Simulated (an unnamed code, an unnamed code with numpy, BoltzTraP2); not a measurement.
# Band extrema and thermoelectric coefficients of ZnSnN2 (invented, started as alpha-NaFeO2), part 2 of 2

Wanted: the gap, valleys, effective masses and constant-relaxation-time transport of ZnSnN2 (invented, started as alpha-NaFeO2).

unnamed code; DFT LDA, scalar-relativistic, plane waves, PAW.

So far. Step 6 (Bands over the whole zone): The path shows an indirect gap of 0.70 eV (valence top between Γ and S0, conduction bottom at F). The least direct gap is 0.74 eV. Step 9 (Curvature at the band edges): The refined gap is 0.678 eV, 7 meV under the value on the ground-state mesh, which misses an extremum.

### 10. Transport from the interpolated bands

The bands are interpolated by star functions and summed on a fine mesh. With rigid bands and one relaxation time τ, the Seebeck coefficient is free of τ and the conductivities scale with it.

This step: DFT LDA, scalar-relativistic, plane waves, PAW (unnamed code with numpy post-processing).

This step gave:

* hole density-of-states mass at 300 K: 5.96 m_e, all valleys
* electron density-of-states mass at 300 K: 0.701 m_e, all valleys; rough where light
* gap used: 0.6781 eV

Rigid bands, constant relaxation time; rows that the mesh does not resolve are left out; y agrees with x. Transport, by row, the first 40 of 48 rows:

```tsv
T (K)	doping (cm^-3, + holes)	mu - E_VBM (eV)	S x (uV/K)	S z (uV/K)	sigma/tau x (1/(Ω m s))	sigma/tau z (1/(Ω m s))	kappa_e/tau x (W/(m K s))	kappa_e/tau z (W/(m K s))	S² sigma/tau x (W/(m K² s))	S² sigma/tau z (W/(m K² s))	R_H, B along z (cm³/C)	Lorenz number (1e-8 V²/K²)	conductivity mass (m_e)	minority/majority carriers	mean S with tau ~ 1/DOS (uV/K)
300	-1.00e21	1.206	-21.2	-21	9.31e19	8.41e19	6.75e14	6.10e14	4.19e10	3.71e10	-0.00603	2.42	0.313	2.00e-21	-11.2
300	-3.00e20	0.9197	-42.7	-43.5	2.92e19	2.60e19	2.07e14	1.85e14	5.32e10	4.92e10	-0.0197	2.36	0.3	4.30e-16	-27.1
300	-1.00e20	0.7883	-86.9	-87.9	9.88e18	8.68e18	6.44e13	5.67e13	7.46e10	6.71e10	-0.0591	2.17	0.297	2.10e-13	-64.1
300	-3.00e19	0.7154	-164.8	-165.9	2.95e18	2.57e18	1.74e13	1.52e13	8.01e10	7.07e10	-0.197	1.97	0.3	1.20e-11	-133.6
300	-1.00e19	0.6745	-251.1	-252.1	9.78e17	8.49e17	5.49e12	4.80e12	6.16e10	5.40e10	-0.59	1.88	0.301	1.70e-10	-215
300	-3.00e18	0.6389	-351.8	-352.9	2.93e17	2.54e17	1.61e12	1.41e12	3.62e10	3.16e10	-1.97	1.84	0.302	2.20e-9	-313.4
300	-1.00e18	0.6092	-445.6	-446.7	9.74e16	8.45e16	5.33e11	4.65e11	1.93e10	1.69e10	-5.9	1.83	0.303	2.10e-8	-406.4
300	-1.00e17	0.5491	-643.6	-644.7	9.74e15	8.44e15	5.32e10	4.64e10	4.03e9	3.51e9	-59	1.82	0.303	2.20e-6	-604.1
300	1.00e17	0.212	913.1	913.1	3.75e15	7.02e15	2.08e10	3.55e10	3.12e9	5.86e9	59.8	1.77	0.582	2.20e-6	872.2
300	1.00e18	0.1525	714.7	714.7	3.75e16	7.02e16	2.08e11	3.55e11	1.91e10	3.59e10	5.98	1.77	0.582	2.20e-8	674.1
300	3.00e18	0.124	620.1	620.1	1.12e17	2.11e17	6.23e11	1.06e12	4.32e10	8.10e10	1.99	1.77	0.582	2.40e-9	579.5
300	1.00e19	0.0927	516.5	516.5	3.75e17	7.02e17	2.08e12	3.55e12	9.99e10	1.87e11	0.598	1.77	0.582	2.20e-10	476
300	3.00e19	0.0638	422.2	422.1	1.12e18	2.11e18	6.26e12	1.07e13	2.00e11	3.75e11	0.199	1.78	0.582	2.30e-11	382
300	1.00e20	0.0308	319.9	319.4	3.74e18	7.02e18	2.11e13	3.59e13	3.82e11	7.17e11	0.0596	1.8	0.583	2.00e-12	280.6
300	3.00e20	-0.0028	229.2	227.7	1.12e19	2.10e19	6.53e13	1.10e14	5.86e11	1.09e12	0.0198	1.85	0.585	1.80e-13	191.8
300	1.00e21	-0.052	140.5	133.7	3.65e19	6.92e19	2.38e14	3.88e14	7.20e11	1.24e12	0.0058	2.03	0.595	8.00e-15	103.8
600	-1.00e21	1.202	-42	-41.8	9.27e19	8.37e19	1.32e15	1.19e15	1.63e11	1.47e11	-0.00603	2.37	0.314	8.00e-11	-22.7
600	-3.00e20	0.9115	-83.6	-84.7	2.90e19	2.59e19	3.87e14	3.46e14	2.03e11	1.86e11	-0.0198	2.22	0.302	7.40e-8	-55.4
600	-1.00e20	0.7707	-149.8	-151.2	9.81e18	8.67e18	1.18e14	1.05e14	2.20e11	1.98e11	-0.0591	2.01	0.299	3.40e-6	-116.7
600	-3.00e19	0.6767	-242.3	-243.8	2.95e18	2.59e18	3.33e13	2.96e13	1.73e11	1.54e11	-0.197	1.89	0.299	6.90e-5	-205.3
600	-1.00e19	0.6107	-333.2	-334.3	9.83e17	8.62e17	1.12e13	1.03e13	1.09e11	9.64e10	-0.59	1.93	0.299	7.40e-4	-294.9
600	-3.00e18	0.5456	-430.5	-427.1	2.98e17	2.62e17	4.68e12	5.30e12	5.52e10	4.78e10	-1.94	2.85	0.298	0.0087	-396
600	-1.00e18	0.4911	-484.2	-448.9	1.08e17	9.73e16	5.15e12	7.66e12	2.54e10	1.96e10	-5.17	9.54	-	0.07	-482.8
600	-1.00e17	0.4312	-294.8	-90.2	4.22e16	4.47e16	1.07e13	1.49e13	3.67e9	3.64e8	-9.82	46.9	-	0.71	-563.2
600	1.00e17	0.4131	-109	140.7	3.61e16	4.26e16	1.24e13	1.56e13	4.29e8	8.44e8	-8.47	58.5	-	0.71	-572.9
600	1.00e18	0.3535	561.1	654.6	4.75e16	7.62e16	9.67e12	9.20e12	1.49e10	3.27e10	1.69	27.8	-	0.07	-384.3
600	3.00e18	0.3	680.2	679	1.15e17	1.98e17	5.09e12	5.12e12	5.33e10	9.15e10	1.6	5.94	0.596	0.0089	218.1
600	1.00e19	0.238	609.6	592.3	3.73e17	6.49e17	5.48e12	7.09e12	1.39e11	2.28e11	0.538	2.16	0.606	8.10e-4	504.6
600	3.00e19	0.1809	518.1	499.3	1.12e18	1.94e18	1.33e13	1.86e13	3.00e11	4.84e11	0.181	1.81	0.607	9.00e-5	460.1
600	1.00e20	0.1173	415.4	396.1	3.72e18	6.46e18	4.33e13	6.11e13	6.42e11	1.01e12	0.0542	1.77	0.608	7.90e-6	363
600	3.00e20	0.0568	322.7	302.6	1.12e19	1.93e19	1.30e14	1.84e14	1.16e12	1.76e12	0.0179	1.79	0.61	8.10e-7	271.2
600	1.00e21	-0.0183	225.6	203	3.72e19	6.26e19	4.41e14	6.25e14	1.90e12	2.58e12	0.00524	1.83	0.617	5.70e-8	175.5
900	-1.00e21	1.194	-62.1	-61.8	9.22e19	8.32e19	1.91e15	1.71e15	3.55e11	3.18e11	-0.00603	2.3	0.316	3.70e-7	-34.6
900	-3.00e20	0.8963	-118.8	-119.9	2.88e19	2.58e19	5.52e14	4.94e14	4.07e11	3.71e11	-0.0198	2.13	0.304	5.80e-5	-82.7
900	-1.00e20	0.7402	-194.1	-195.2	9.75e18	8.66e18	1.79e14	1.63e14	3.67e11	3.30e11	-0.0591	2.05	0.301	0.0013	-155.2
900	-3.00e19	0.6221	-281.1	-276.2	3.01e18	2.68e18	7.96e13	8.87e13	2.38e11	2.04e11	-0.19	3.17	0.297	0.02	-248.2
900	-1.00e19	0.5405	-307.6	-266.6	1.21e18	1.11e18	9.74e13	1.31e14	1.14e11	7.91e10	-0.444	10.2	-	0.15	-325.6
900	-3.00e18	0.4901	-225.8	-119.9	7.37e17	7.36e17	1.42e14	1.85e14	3.76e10	1.06e10	-0.61	23.5	-	0.52	-370.5
900	-1.00e18	0.4732	-162.8	-32.4	6.50e17	6.80e17	1.58e14	1.99e14	1.72e10	7.11e8	-0.611	28.9	-	0.8	-382.7
900	-1.00e17	0.4654	-127.1	12.9	6.20e17	6.64e17	1.65e14	2.03e14	1.00e10	1.11e8	-0.594	31.1	-	0.98	-387.3
```

Mean of the diagonal. Table of Seebeck coefficient by p-type doping:

```tsv
p-type doping (cm^-3)	300 K (μV/K)	600 K (μV/K)	900 K (μV/K)
1.0e17	913	-25.8	-71.3
1.0e18	715	592	-28.3
3.0e18	620	680	72.5
1.0e19	516	604	348
3.0e19	422	512	503
1.0e20	320	409	451
3.0e20	229	316	362
1.0e21	138	218	261
```

Table of density of states by energy, zero at the valence-band maximum; read off at these points:

energy (eV), density of states (states/eV/cell) and a bar:
```
    -1.50       2.35 ##############################
    -1.44       2.36 ##############################
    -1.40       2.24 ############################
    -1.30       2.15 ###########################
    -1.20       2.17 ############################
    -1.10       2.28 #############################
    -1.00       2.27 #############################
    -0.90       2.16 ###########################
    -0.80       2.24 ############################
    -0.70       2.17 ############################
    -0.60       2.25 #############################
    -0.50       2.06 ##########################
    -0.46       2.24 #############################
    -0.40       2.09 ###########################
    -0.30       2.00 #########################
    -0.20       2.08 ##########################
    -0.10       1.08 ##############
     0.00       0.15 ##
     0.10       0.00 
     0.20       0.00 
     0.30       0.00 
     0.40       0.00 
     0.50       0.00 
     0.60       0.00 
     0.70       0.03 
     0.80       0.06 #
     0.90       0.08 #
     1.00       0.09 #
     1.10       0.11 #
     1.20       0.13 ##
     1.30       0.14 ##
     1.40       0.17 ##
     1.50       0.20 ###
     1.60       0.22 ###
     1.70       0.24 ###
     1.80       0.26 ###
     1.90       0.29 ####
     2.00       0.27 ###
     2.10       0.30 ####
```

The hot, lightly doped rows show conduction by both carriers. Its onset is set by the gap, which a semilocal level does not get right.

Settings: bands on 18×18×18 points, 3249 star functions (5 a point), sums on 120×120×120; no shift of the gap.

The thermal density-of-states mass of electrons, 0.70 mₑ, agrees with 0.71 mₑ from the curvature and the valley count.

### 11. BoltzTraP2

BoltzTraP2 reads the same dense bands, as an independent check.

This step: DFT LDA, scalar-relativistic, plane waves, PAW; rigid bands, constant relaxation time (BoltzTraP2 26.3.1).

Started as:

```bash
btp2 -vv -n 2 interpolate -m 5 -e -0.2 -E 0.2 boltztrap.boltztrap
btp2 -vv -n 2 integrate interpolation.bt2 300:1000:300
```

The job ended after 4.2 s (2 threads of AMD EPYC 9R45, shared host; peak memory 0.66 GiB; 5.2 s of CPU time).

Resolved: 1.6 or more steps of the interpolation mesh to the thermal or Fermi wavevector, and some 400 points in the thermal shell; interpolated between the rows of .condtens and .halltens to the stated doping; y agrees with x. Transport, by row:

```tsv
T (K)	doping (cm^-3, + holes)	mu - E_VBM (eV)	S x (uV/K)	S z (uV/K)	sigma/tau x (1/(Ω m s))	sigma/tau z (1/(Ω m s))	kappa_e/tau x (W/(m K s))	kappa_e/tau z (W/(m K s))	R_H xyz, B along z (cm³/C)	resolved by the mesh
300	-1.00e21	1.207	-20.4	-20.6	8.88e19	8.50e19	7.01e14	5.88e14	-0.00631	no
300	-3.00e20	0.9192	-38.9	-44.7	2.92e19	2.61e19	2.09e14	1.84e14	-0.0196	no
300	-1.00e20	0.788	-80.1	-87	1.01e19	8.65e18	6.42e13	5.68e13	-0.0577	no
300	-3.00e19	0.7159	-167.3	-168.7	2.97e18	2.58e18	1.79e13	1.47e13	-0.195	no
300	-1.00e19	0.675	-249.8	-257.9	9.98e17	8.36e17	5.72e12	4.62e12	-0.576	no
300	-1.00e18	0.6096	-445.6	-453.3	9.91e16	8.18e16	5.39e11	4.48e11	-5.78	no
300	1.00e18	0.1527	712.9	712.9	3.76e16	7.05e16	2.10e11	3.59e11	5.96	no
300	1.00e19	0.093	514.8	514.7	3.76e17	7.05e17	2.11e12	3.61e12	0.596	no
300	3.00e19	0.064	420.7	420.5	1.13e18	2.12e18	6.36e12	1.09e13	0.198	no
300	1.00e20	0.031	318.6	318	3.74e18	7.04e18	2.14e13	3.65e13	0.0595	no
300	3.00e20	-0.0028	228.6	226.9	1.12e19	2.10e19	6.61e13	1.11e14	0.0198	no
300	1.00e21	-0.0521	141.1	133.9	3.64e19	6.91e19	2.39e14	3.91e14	0.00579	no
600	-1.00e21	1.202	-42.6	-42.2	9.20e19	8.34e19	1.33e15	1.19e15	-0.00608	yes
600	-3.00e20	0.9112	-83	-84.8	2.90e19	2.60e19	3.87e14	3.45e14	-0.0198	no
600	-1.00e20	0.7706	-148.8	-151.4	9.86e18	8.67e18	1.19e14	1.05e14	-0.0589	no
600	-3.00e19	0.6768	-241.7	-244.6	2.98e18	2.59e18	3.34e13	2.94e13	-0.195	no
600	-1.00e19	0.6108	-332.7	-335.8	9.94e17	8.61e17	1.12e13	1.01e13	-0.582	no
600	-1.00e18	0.4915	-483.2	-448.7	1.10e17	9.73e16	5.14e12	7.62e12	-5.08	no
600	1.00e18	0.3536	557.7	654	4.76e16	7.63e16	9.73e12	9.17e12	1.63	yes
600	1.00e19	0.2382	609.3	592	3.74e17	6.50e17	5.49e12	7.10e12	0.537	yes
600	3.00e19	0.181	517.9	499	1.12e18	1.94e18	1.34e13	1.87e13	0.181	yes
600	1.00e20	0.1175	415.2	395.8	3.72e18	6.46e18	4.34e13	6.13e13	0.0541	yes
600	3.00e20	0.0569	322.6	302.4	1.12e19	1.93e19	1.31e14	1.85e14	0.0179	yes
600	1.00e21	-0.0182	225.6	202.9	3.73e19	6.26e19	4.41e14	6.26e14	0.00523	yes
900	-1.00e21	1.194	-62.4	-62.1	9.21e19	8.30e19	1.91e15	1.72e15	-0.00604	yes
900	-3.00e20	0.8961	-118.5	-119.7	2.88e19	2.58e19	5.52e14	4.92e14	-0.0198	yes
900	-1.00e20	0.7401	-193.5	-195.3	9.77e18	8.66e18	1.79e14	1.63e14	-0.059	yes
900	-3.00e19	0.6222	-280.4	-276.4	3.03e18	2.68e18	7.99e13	8.86e13	-0.189	yes
900	-1.00e19	0.5406	-306.7	-266.3	1.22e18	1.12e18	9.74e13	1.30e14	-0.44	yes
900	-1.00e18	0.4746	-167.9	-39.1	6.60e17	6.85e17	1.57e14	1.98e14	-0.607	no
900	1.00e18	0.4551	-72.2	77.6	5.93e17	6.55e17	1.73e14	2.06e14	-0.547	no
900	1.00e19	0.3909	313.1	413.8	6.21e17	8.52e17	1.67e14	1.64e14	-0.0487	yes
900	3.00e19	0.3165	500.6	505.3	1.22e18	1.87e18	9.87e13	9.46e13	0.119	yes
900	1.00e20	0.2236	457.8	436.9	3.79e18	5.92e18	8.33e13	1.01e14	0.0483	yes
900	3.00e20	0.1355	369.8	346.2	1.13e19	1.76e19	1.80e14	2.45e14	0.0164	yes
900	1.00e21	0.0316	269.2	245.3	3.78e19	5.73e19	5.77e14	7.99e14	0.00485	yes
```

Where its mesh resolves the carriers it lies within 3 µV/K of the own sums, in the mean over directions.

### 12. Another input tried

In this try the input is made faulty on purpose, to show what that does.

An input tried on the way.

This step: DFT LDA, scalar-relativistic, plane waves, PAW (unnamed code).

Input file input.yaml:

```yaml
crystal:
  lattice:
    - [1.5690133856, 0.9058701416, 5.0811634759]
    - [-1.5690133856, 0.9058701416, 5.0811634759]
    - [0.0, -1.8117407601, 5.0811633908]
  atoms:
    - { symbol: Zn, position: [1.0, 0.0, 0.0] }
    - { symbol: Sn, position: [0.5, 0.5, 0.5] }
    - { symbol: "N", position: [0.2476371303, 0.2476371303, 0.2476371303] }
    - { symbol: "N", position: [0.7523628697, 0.7523628697, 0.7523628697] }
kpoints:
  mp_grid: { grid: [12, 12, 12] }
hamiltonian:
  xc: lda
scf:
  occupations: { method: fixed }
output:
  forces: true
  stress: true
  eigenvalues: true
phonons:
  supercell: [2, 2, 2]
  carrier_mobility: { mesh: [33, 33, 33] }
```

Started as:

```bash
dft run input.yaml --threads 2 --pin off --max-ram 5120MiB --backend cpu --events-out ev --progress --plain --runs-dir out
```

Elapsed: 0.08 s, on 2 threads; peak memory 0.13 GiB.

The program refused the input before any cycle.

The program's message: “Error: invalid value for `phonons.carrier_mobility.mesh`: [33, 33, 33] has a division that is odd or under 6; the run checks its convergence on every second point of the mesh, which must leave 3 or mo …”

The fault put into the input: an odd carrier mesh; the run halves it to check convergence, so it must be even.

### 13. Another input tried, k-mesh 12×12×12

Changes to input.yaml since step 12:

```diff
@@ -15,3 +15,3 @@
 scf:
-  occupations: { method: fixed }
+  occupations: { method: fermi_dirac, width: 0.05, conduction_electrons: -0.2 }
 output:
@@ -20,4 +20 @@
   eigenvalues: true
-phonons:
-  supercell: [2, 2, 2]
-  carrier_mobility: { mesh: [33, 33, 33] }
```

Elapsed: 0.02 s, on 2 threads; peak memory 0.042 GiB.

The program refused the input before any cycle.

The program's message: “Error: invalid value for `scf.occupations.conduction_electrons`: must be finite and ≥ 0.01; got -0.2”

The fault put into the input: a negative number of excited electrons.

### 14. Results

* gap: 0.678 eV, indirect
* valence-band maximum: Γ–S0 at 0.58
* conduction-band minimum: F
* electron masses (mₑ): 0.239, 0.251, 0.674
* electron valleys: 3
* hole masses (mₑ): 0.277, 0.802, 20.6
* hole valleys: 6
* Seebeck coefficient at 300 K, n-type 1e19 cm⁻³ (x, y, z): -251, -251, -252 µV/K
* Seebeck coefficient at 300 K, p-type 1e19 cm⁻³ (x, y, z): 516, 516, 516 µV/K

**Reading.** ZnSnN2 (invented, started as alpha-NaFeO2) has an indirect gap of 0.68 eV at this level, from Γ–S0 at 0.58 to F, with conductivity masses of 0.31 mₑ (from the curvature) for electrons and 0.61 mₑ for holes. The conduction valley is anisotropic: its heaviest mass is 2.8 times its lightest. At 1e20 cm⁻³ and 300 K the power factor over τ is larger for holes, by a factor of 6.8; equal relaxation times are assumed, which favours heavy bands. At low doping and high temperature, carriers excited across this gap cut the Seebeck coefficient and raise the Lorenz number. BoltzTraP2 and the finer own interpolation differ by 0 µV/K in the median over 17 shared points, 2 at most. Between 1e17 and 1e18 cm⁻³ the Seebeck coefficient of holes falls by 198 µV/K, the (k/e) ln 10 = 198 µV/K a decade of a non-degenerate gas. Semilocal functionals usually give gaps that are too small, and light masses that are too light along with them. Spin–orbit coupling is left out, which can shift and split bands of the heavier elements. The structure was built on a prototype and is not known to exist; its stability against other structures was not tested. A valley off the symmetry points is so flat that its masses mean little at room temperature.

[Launcher and loader lines and one remark on files are left out of these logs.]

[Logs are printed without paths, hosts, clocks, repeated set-up lines and the standing remarks that a program may print on its own settings, such as how far it seeks lower states.]

[Hosts, paths, dates, database ids (printed as entryN), source tags and the programs' standing remarks are cut or masked in the printed files.]
